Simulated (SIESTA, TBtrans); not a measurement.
# Green-function transport: 7 atomic layers of Si(001) between CoSi2(001) leads (relaxed at zero bias, lead layers held)

Aim: how much does the transmission of 7 atomic layers of Si(001) between CoSi2(001) leads (relaxed at zero bias, lead layers held) hang on the level of theory, and what does each level cost? The current runs along the third cell vector; the first and last atoms are layers of the leads.

Program: SIESTA 5.4.2 and TBtrans 5.4.2. Level of theory: PBE, numerical atomic orbitals (DZP), PseudoDojo norm-conserving files converted to PSML; other levels are named step by step, in the first sound run; inputs show where later runs differ. Results are calculated unless marked as measured.

Most raw output is cut from this account.

### Step 1. Set-up

The cell holds 45 atoms: 12 Co and 33 Si. Cell: a = 3.818 Å, b = 3.818 Å, c = 43.600 Å, α = 90.0°, β = 90.0°, γ = 90.0°. Regions: left electrode layer, 12 atoms (4 Co and 8 Si); scattering region, 21 atoms (4 Co and 17 Si); right electrode layer, 12 atoms (4 Co and 8 Si). The structure's axis is c.

### Step 2. Relaxation with the leads held

The cell was put together by a script, and a conductance hangs on how the channel binds, so the channel relaxes first, in a cell of fixed length. The input lists the atoms that are held; the electrode layers are among them, since they must match the electrode run.

File RELAX.fdf:

```
SystemLabel RELAX
NumberOfAtoms 45
NumberOfSpecies 2
%block ChemicalSpeciesLabel
  1 27 Co
  2 14 Si
%endblock ChemicalSpeciesLabel
LatticeConstant 1.0 Ang
%block LatticeVectors
  3.818377 0.000000 0.000000
  0.000000 3.818377 0.000000
  0.000000 0.000000 43.599500
%endblock LatticeVectors
AtomicCoordinatesFormat Ang
%block AtomicCoordinatesAndAtomicSpecies
  0.000000 0.000000 0.675000 1
  1.909188 0.000000 2.025000 2
  0.000000 1.909188 2.025000 2
  1.909188 1.909188 3.375000 1
  1.909188 0.000000 4.725000 2
  0.000000 1.909188 4.725000 2
  0.000000 0.000000 6.075000 1
  1.909188 0.000000 7.425000 2
  0.000000 1.909188 7.425000 2
  1.909188 1.909188 8.775000 1
  1.909188 0.000000 10.125000 2
  0.000000 1.909188 10.125000 2
  0.000000 0.000000 11.475000 1
  1.909188 0.000000 12.825000 2
  0.000000 1.909188 12.825000 2
  1.909188 1.909188 14.175000 1
  1.909188 0.000000 15.525000 2
  0.000000 1.909188 15.525000 2
  0.000000 0.000000 16.975000 2
  1.909188 0.000000 18.358250 2
  1.909188 1.909188 19.741500 2
  0.000000 1.909188 21.124750 2
  0.000000 0.000000 22.508000 2
  1.909188 0.000000 23.891250 2
  1.909188 1.909188 25.274500 2
  1.909188 0.000000 26.724500 2
  0.000000 1.909188 26.724500 2
  0.000000 0.000000 28.074500 1
  1.909188 0.000000 29.424500 2
  0.000000 1.909188 29.424500 2
  1.909188 1.909188 30.774500 1
  1.909188 0.000000 32.124500 2
  0.000000 1.909188 32.124500 2
  0.000000 0.000000 33.474500 1
  1.909188 0.000000 34.824500 2
  0.000000 1.909188 34.824500 2
  1.909188 1.909188 36.174500 1
  1.909188 0.000000 37.524500 2
  0.000000 1.909188 37.524500 2
  0.000000 0.000000 38.874500 1
  1.909188 0.000000 40.224500 2
  0.000000 1.909188 40.224500 2
  1.909188 1.909188 41.574500 1
  1.909188 0.000000 42.924500 2
  0.000000 1.909188 42.924500 2
%endblock AtomicCoordinatesAndAtomicSpecies
XC.Functional GGA
XC.Authors PBE
PAO.BasisSize DZP
PAO.EnergyShift 0.01 Ry
PAO.SplitNorm 0.15
Mesh.Cutoff 200 Ry
ElectronicTemperature 1200 K
Spin non-polarized
MaxSCFIterations 100
SCF.MustConverge false
SCF.DM.Tolerance 0.001
SCF.H.Tolerance 0.01 eV
SCF.Mixer.Method Pulay
SCF.Mixer.Weight 0.1
SCF.Mixer.History 8
WriteMullikenPop 1
%block kgrid.MonkhorstPack
  4 0 0 0.0
  0 4 0 0.0
  0 0 1 0.0
%endblock kgrid.MonkhorstPack
Diag.ParallelOverK true
MD.TypeOfRun Broyden
MD.Steps 14
MD.MaxForceTol 0.1 eV/Ang
MD.MaxDispl 0.15 Ang
Geometry.Must.Converge false
WriteForces true
WriteMDXmol true
%block Geometry.Constraints
  atom [1 -- 12]
  atom [34 -- 45]
%endblock Geometry.Constraints
```

On the command line:

```sh
$ OMP_NUM_THREADS=1 mpirun -n 4 siesta RELAX.fdf > relax.out
```

It took 16 min on 4 MPI ranks of Arm Neoverse V1, shared host; peak memory 1.6 GiB.

The steps of the relaxation:

```
step  energy less that of the first step (eV)
   1                                   0.0000
   2                                  -0.2211
   3                                  -0.4282
   4                                  -0.4501
   5                                  -0.4962
   6                                  -0.5078
   7                                  -0.5174
   8                                  -0.5267
   9                                  -0.5332
```

The atoms that moved most (Å):

```
atom     dx     dy      dz  length
Si26  0.000  0.000   0.237   0.237
Si17  0.000  0.000  -0.236   0.236
Si29  0.000  0.000   0.098   0.098
Si14  0.000  0.000  -0.093   0.093
Si20  0.000  0.000   0.060   0.060
Si24  0.000  0.000  -0.060   0.060
Si30  0.000  0.000   0.059   0.059
Si15  0.000  0.000  -0.055   0.055
```

Numbers from this step:

```
free energy                            : -53769.1514 eV
Fermi energy                           : -4.550 eV
orbitals                               : 657
largest force component on a free atom : 0.07535 eV/Å
geometry steps                         : 10
```

The path lists 9 of the run's 10 geometries; the energy of the last one is missing from the table. From the first geometry to the last the energy changes by -0.537 eV.

### Step 3. One principal layer of the lead

This step: PBE, numerical atomic orbitals (DZP), PseudoDojo norm-conserving files converted to PSML; periodic bulk run (SIESTA 5.4.2).

System of this step: principal layer of the lead. The cell holds 12 atoms: 4 Co and 8 Si. Cell: a = 3.818 Å, b = 3.818 Å, c = 10.800 Å, α = 90.0°, β = 90.0°, γ = 90.0°. The structure's axis is c.

The half-infinite leads enter through self-energies, which come from the Hamiltonian of one bulk principal layer. This run also gives the lead's Fermi level, to which the junction is matched.

File ELEC.fdf:

```
SystemLabel ELEC
NumberOfAtoms 12
NumberOfSpecies 2
%block ChemicalSpeciesLabel
  1 27 Co
  2 14 Si
%endblock ChemicalSpeciesLabel
LatticeConstant 1.0 Ang
%block LatticeVectors
  3.818377 0.000000 0.000000
  0.000000 3.818377 0.000000
  0.000000 0.000000 10.800000
%endblock LatticeVectors
AtomicCoordinatesFormat Ang
%block AtomicCoordinatesAndAtomicSpecies
  0.000000 0.000000 0.675000 1
  1.909188 0.000000 2.025000 2
  0.000000 1.909188 2.025000 2
  1.909188 1.909188 3.375000 1
  1.909188 0.000000 4.725000 2
  0.000000 1.909188 4.725000 2
  0.000000 0.000000 6.075000 1
  1.909188 0.000000 7.425000 2
  0.000000 1.909188 7.425000 2
  1.909188 1.909188 8.775000 1
  1.909188 0.000000 10.125000 2
  0.000000 1.909188 10.125000 2
%endblock AtomicCoordinatesAndAtomicSpecies
XC.Functional GGA
XC.Authors PBE
PAO.BasisSize DZP
PAO.EnergyShift 0.01 Ry
PAO.SplitNorm 0.15
Mesh.Cutoff 300 Ry
ElectronicTemperature 300 K
Spin non-polarized
MaxSCFIterations 200
SCF.MustConverge true
SCF.DM.Tolerance 0.0001
SCF.H.Tolerance 0.001 eV
SCF.Mixer.Method Pulay
SCF.Mixer.Weight 0.05
SCF.Mixer.History 10
WriteMullikenPop 1
%block kgrid.MonkhorstPack
  8 0 0 0.0
  0 8 0 0.0
  0 0 10 0.0
%endblock kgrid.MonkhorstPack
Diag.ParallelOverK true
TS.HS.Save true
TS.DE.Save true
```

On the command line:

```sh
$ OMP_NUM_THREADS=1 mpirun -n 4 siesta ELEC.fdf > periodic.lead.out
```

The job ended after 48 s (4 MPI ranks; peak memory 0.9 GiB).

This step gave:

```
free energy                                    : -17578.6028 eV
Fermi energy                                   : -4.790 eV
orbitals                                       : 180
largest coupling past the next principal layer : 0 eV
```

SIESTA lists orbital radii in bohr. The longest on the lead's atoms, 6.84 bohr, is 3.62 Å, so two such orbitals overlap up to 7.24 Å; the nearest atoms of layers two apart are 12.30 Å apart. The projectors of the pseudopotentials let the Hamiltonian reach a little farther than the overlap.

The open system couples each principal layer to its neighbours alone. The stored Hamiltonian has no element past the next layer.

### Step 4. The junction at zero bias, case PBE, DZP, periodic

This step: PBE, numerical atomic orbitals (DZP), PseudoDojo norm-conserving files converted to PSML; periodic run of the junction (SIESTA 5.4.2).

System of this step: 7 atomic layers of Si(001) between CoSi2(001) leads as built, then relaxed. The cell holds 45 atoms: 12 Co and 33 Si. Cell: a = 3.818 Å, b = 3.818 Å, c = 43.600 Å, α = 90.0°, β = 90.0°, γ = 90.0°. Regions: left electrode layer, 12 atoms (4 Co and 8 Si); scattering region, 21 atoms (4 Co and 17 Si); right electrode layer, 12 atoms (4 Co and 8 Si). The structure's axis is c.

The junction runs as a periodic cell, and its Hamiltonian is saved for the transmission.

File DEV.fdf:

```
SystemLabel DEV
NumberOfAtoms 45
NumberOfSpecies 2
%block ChemicalSpeciesLabel
  1 27 Co
  2 14 Si
%endblock ChemicalSpeciesLabel
LatticeConstant 1.0 Ang
%block LatticeVectors
  3.818377 0.000000 0.000000
  0.000000 3.818377 0.000000
  0.000000 0.000000 43.599500
%endblock LatticeVectors
AtomicCoordinatesFormat Ang
%block AtomicCoordinatesAndAtomicSpecies
  0.000000 0.000000 0.675000 1
  1.909188 0.000000 2.025000 2
  0.000000 1.909188 2.025000 2
  1.909188 1.909188 3.375000 1
  1.909188 0.000000 4.725000 2
  0.000000 1.909188 4.725000 2
  0.000000 0.000000 6.075000 1
  1.909188 0.000000 7.425000 2
  0.000000 1.909188 7.425000 2
  1.909188 1.909188 8.775000 1
  1.909188 0.000000 10.125000 2
  0.000000 1.909188 10.125000 2
  0.000000 -0.000000 11.453635 1
  1.909188 -0.000000 12.732177 2
  -0.000000 1.909188 12.769810 2
  1.909188 1.909188 14.146920 1
  1.909188 -0.000000 15.288967 2
  -0.000000 1.909188 15.510351 2
  -0.000000 -0.000000 17.016328 2
  1.909188 -0.000000 18.418075 2
  1.909188 1.909188 19.774015 2
  -0.000000 1.909188 21.124913 2
  -0.000000 -0.000000 22.475861 2
  1.909188 -0.000000 23.831520 2
  1.909188 1.909188 25.233133 2
  1.909188 -0.000000 26.961403 2
  -0.000000 1.909188 26.738909 2
  -0.000000 -0.000000 28.104118 1
  1.909188 -0.000000 29.522500 2
  -0.000000 1.909188 29.483917 2
  1.909188 1.909188 30.803684 1
  1.909188 -0.000000 32.150850 2
  -0.000000 1.909188 32.144159 2
  0.000000 0.000000 33.474500 1
  1.909188 0.000000 34.824500 2
  0.000000 1.909188 34.824500 2
  1.909188 1.909188 36.174500 1
  1.909188 0.000000 37.524500 2
  0.000000 1.909188 37.524500 2
  0.000000 0.000000 38.874500 1
  1.909188 0.000000 40.224500 2
  0.000000 1.909188 40.224500 2
  1.909188 1.909188 41.574500 1
  1.909188 0.000000 42.924500 2
  0.000000 1.909188 42.924500 2
%endblock AtomicCoordinatesAndAtomicSpecies
XC.Functional GGA
XC.Authors PBE
PAO.BasisSize DZP
PAO.EnergyShift 0.01 Ry
PAO.SplitNorm 0.15
Mesh.Cutoff 300 Ry
ElectronicTemperature 300 K
Spin non-polarized
MaxSCFIterations 200
SCF.MustConverge true
SCF.DM.Tolerance 0.0001
SCF.H.Tolerance 0.001 eV
SCF.Mixer.Method Pulay
SCF.Mixer.Weight 0.05
SCF.Mixer.History 10
WriteMullikenPop 1
%block kgrid.MonkhorstPack
  8 0 0 0.0
  0 8 0 0.0
  0 0 2 0.0
%endblock kgrid.MonkhorstPack
%block TS.Elecs
  Left
  Right
%endblock TS.Elecs
%block TS.Elec.Left
  HS ELEC.TSHS
  DM-init bulk
  chemical-potential Left
  semi-inf-direction -A3
  electrode-position 1
  bulk true
  Eta 0.0001 eV
  Out-of-core true
  tbt.Out-of-core false
%endblock TS.Elec.Left
%block TS.Elec.Right
  HS ELEC.TSHS
  DM-init bulk
  chemical-potential Right
  semi-inf-direction +A3
  electrode-position end -1
  bulk true
  Eta 0.0001 eV
  Out-of-core true
  tbt.Out-of-core false
%endblock TS.Elec.Right
%block TS.ChemPots
  Left
  Right
%endblock TS.ChemPots
%block TS.ChemPot.Left
  mu V/2
  contour.eq
    begin
      C-Left
      T-Left
    end
%endblock TS.ChemPot.Left
%block TS.Contour.C-Left
  part circle
  from -120.0 eV + V/2 to -10 kT + V/2
  points 40
  method g-legendre
%endblock TS.Contour.C-Left
%block TS.Contour.T-Left
  part tail
  from prev to inf
  points 10
  method g-fermi
%endblock TS.Contour.T-Left
%block TS.ChemPot.Right
  mu -V/2
  contour.eq
    begin
      C-Right
      T-Right
    end
%endblock TS.ChemPot.Right
%block TS.Contour.C-Right
  part circle
  from -120.0 eV - V/2 to -10 kT - V/2
  points 40
  method g-legendre
%endblock TS.Contour.C-Right
%block TS.Contour.T-Right
  part tail
  from prev to inf
  points 10
  method g-fermi
%endblock TS.Contour.T-Right
TS.Elecs.Neglect.Principal true
TS.Contours.Eq.Pole 2.5 eV
%block TS.Contours.nEq
  neq
%endblock TS.Contours.nEq
%block TS.Contour.nEq.neq
  part line
  from -|V|/2 - 5 kT to |V|/2 + 5 kT
  delta 0.02 eV
  method mid-rule
%endblock TS.Contour.nEq.neq
Diag.ParallelOverK true
SaveElectrostaticPotential true
DM.UseSaveDM true
SolutionMethod diagon
TS.HS.Save true
```

On the command line:

```sh
$ OMP_NUM_THREADS=1 mpirun -n 4 siesta DEV.fdf > periodic.scf0.out
```

Elapsed: 12 min, on 4 MPI ranks; peak memory 1.8 GiB.

This step gave:

* free energy: -53769.0032 eV
* Fermi energy: -4.583 eV
* orbitals: 657
* lead step: -0.02072 eV

This run is periodic; the leads' self-energies come in only at the next step. Counted from each run's Fermi level, the end layer's on-site energies lie 0.021 eV from those of the bulk electrode, a small step on average. The largest force on an atom between the electrode layers is 0.30 eV/Å.

### Step 5. Transmission at zero bias, case PBE, DZP, periodic

This step: PBE, numerical atomic orbitals (DZP), PseudoDojo norm-conserving files converted to PSML; Hamiltonian of the periodic cell between leads' self-energies (TBtrans 5.4.2).

T(E) comes from the Green function of the saved Hamiltonian with both leads attached, energy by energy.

File TBT.fdf:

```
TS.Voltage 0 eV
TBT.HS DEV.TSHS
%block TBT.k
  14 0 0 0.0
  0 14 0 0.0
  0 0 1 0.0
%endblock TBT.k
%block TBT.Contour.line
  from -1.02 eV to 1.02 eV
  delta 0.04 eV
  method mid-rule
%endblock TBT.Contour.line
TBT.T.Bulk true
TBT.DOS.Gf true
TBT.T.Eig 0
TBT.Elecs.Eta 0.0001 eV
%include DEV.fdf
```

On the command line:

```sh
$ OMP_NUM_THREADS=1 mpirun -n 4 tbtrans TBT.fdf > periodic.tbt0.out
```

Run time: 10 min. Hardware: 4 MPI ranks; peak memory 0.3 GiB.

This step gave:

```yaml
transmission_at_the_fermi_level: 0.1105
open_channels_of_the_lead: 1.545
conductance: 0.1115 G₀
conductance_per_area: 5.93e13 S/m²
```

One spin. Transmission against energy, zero at the Fermi level:

```
energy (eV)  transmission
     -1.000         0.204
     -0.920         0.206
     -0.800         0.188
     -0.760         0.203
     -0.720         0.168
     -0.600         0.142
     -0.520         0.146
     -0.440         0.149
     -0.320        0.0987
     -0.240        0.0977
     -0.160        0.0946
     -0.080         0.120
     -0.040         0.118
      0.000         0.111
      0.040         0.107
      0.160        0.0677
      0.240        0.0650
      0.320        0.0711
      0.360        0.0934
      0.440        0.0737
      0.520        0.0579
      0.600        0.0502
      0.720        0.0539
      0.800        0.0363
      0.920        0.0407
      1.000        0.0383
```

At the mean Fermi level; k in fractions of b1, b2. Transmission by k, the first 40 of 100 rows:

```
      k1       k2    weight         t
 -0.4286        0    0.0102   3.55e-6
 -0.3571        0    0.0102    0.1331
 -0.2857        0    0.0102    0.5711
 -0.2143        0    0.0102    0.1726
 -0.1429        0    0.0102    0.2637
-0.07143        0    0.0102    0.3352
       0        0  0.005102    0.3679
     0.5        0  0.005102   1.22e-5
 -0.4286  0.07143    0.0102  0.008337
 -0.3571  0.07143    0.0102   0.01681
 -0.2857  0.07143    0.0102   0.02827
 -0.2143  0.07143    0.0102    0.2384
 -0.1429  0.07143    0.0102    0.2678
-0.07143  0.07143    0.0102    0.3412
       0  0.07143    0.0102    0.3419
 0.07143  0.07143    0.0102    0.3412
  0.1429  0.07143    0.0102    0.2678
  0.2143  0.07143    0.0102    0.2384
  0.2857  0.07143    0.0102   0.02827
  0.3571  0.07143    0.0102   0.01681
  0.4286  0.07143    0.0102  0.008337
     0.5  0.07143    0.0102   2.09e-4
 -0.4286   0.1429    0.0102   0.08026
 -0.3571   0.1429    0.0102   0.05389
 -0.2857   0.1429    0.0102   0.03569
 -0.2143   0.1429    0.0102    0.1764
 -0.1429   0.1429    0.0102    0.3341
-0.07143   0.1429    0.0102    0.2625
       0   0.1429    0.0102    0.2644
 0.07143   0.1429    0.0102    0.2625
  0.1429   0.1429    0.0102    0.3341
  0.2143   0.1429    0.0102    0.1764
  0.2857   0.1429    0.0102   0.03569
  0.3571   0.1429    0.0102   0.05389
  0.4286   0.1429    0.0102   0.08026
     0.5   0.1429    0.0102  1.19e-10
 -0.4286   0.2143    0.0102  5.21e-11
 -0.3571   0.2143    0.0102  0.002829
 -0.2857   0.2143    0.0102    0.2043
 -0.2143   0.2143    0.0102    0.1222
```

Mulliken DOS an atom, one spin over height of the atomic layer and energy from the Fermi level.

Ten even steps from '0' (0.03 states/eV) to '9' (2.46 states/eV), each cell a mean:
```
0000000000000000
0000000000000000
0000000000000000
0000000000000000
0000000000000000
0000000000000000
0000000000000000
0000000000000000
0000000000000000
0000000000000000
0000000000000000
0000000000000000
1000000000000010
1021000000000010
1000000000000010
1010000000001010
2010000000001020
2010000000001020
2010000000001020
2010000000002030
2010000000004192
3020000000002040
```
Columns: height of the atomic layer (Å) from 11.5 to 32.1 (not evenly spaced); rows upwards: energy from the Fermi level (eV) from -1 to 1.

One spin. The open channels of the lead by energy, zero at the Fermi level:

```
energy (eV)  open channels of the lead
     -1.000                       1.78
     -0.960                       1.59
     -0.880                       1.66
     -0.840                       1.78
     -0.800                       1.94
     -0.720                       1.92
     -0.680                       2.28
     -0.640                       2.13
     -0.560                       2.28
     -0.520                       2.24
     -0.440                       2.09
     -0.400                       1.95
     -0.360                       1.99
     -0.280                       1.77
     -0.240                       1.69
     -0.200                       1.65
     -0.120                       1.51
     -0.080                       1.50
     -0.040                       1.54
      0.000                       1.54
      0.040                       1.54
      0.080                       1.54
      0.120                       1.48
      0.200                       1.28
      0.240                       1.24
      0.280                       1.28
      0.360                       1.18
      0.400                       1.14
      0.440                       1.16
      0.520                       1.10
      0.560                       1.08
      0.640                      0.872
      0.680                      0.872
      0.720                      0.877
      0.800                      0.918
      0.840                      0.877
      0.880                      0.836
      0.960                      0.673
      1.000                      0.673
```

One spin; device region. The density of states, device by energy, zero at the Fermi level; read off at these points:

```
energy (eV)  density of states, device (states/eV)
     -1.000                                   7.02
     -0.920                                   3.78
     -0.880                                   12.9
     -0.800                                   4.68
     -0.720                                   3.99
     -0.640                                   4.21
     -0.600                                   3.20
     -0.560                                   4.80
     -0.520                                   3.68
     -0.440                                   4.08
     -0.360                                   2.82
     -0.320                                   2.50
     -0.240                                   3.03
     -0.200                                   6.48
     -0.160                                   2.48
     -0.120                                   2.42
     -0.040                                   2.61
      0.000                                   2.34
      0.040                                   2.28
      0.120                                   2.04
      0.160                                   1.85
      0.240                                   2.07
      0.320                                   1.66
      0.360                                   2.14
      0.440                                   1.75
      0.520                                   1.57
      0.600                                   1.08
      0.640                                   1.29
      0.720                                   1.73
      0.800                                   1.24
      0.880                                   1.15
      0.920                                   1.42
      1.000                                   1.05
```

The conductance is 0.112 G0. By hand: With G0 = 2e²/h = 77.48 µS, G = 0.112 × 77.48 µS = 8.64 µS, a resistance of 116 kΩ a cell. Per area that is a resistance of 0.0169 Ω µm², or 15.7 fΩ m² once the contact resistance of the lead's 1.539 channels (thermal mean) is taken off.

(Part 1 of 2 ends here.)

[Logs are printed without paths, hosts, clocks, repeated set-up lines and the standing remarks that a program may print on its own settings, such as how far it seeks lower states.]

[Hosts, paths, dates, database ids (printed as entryN), source tags and the programs' standing remarks are cut or masked in the printed files.]
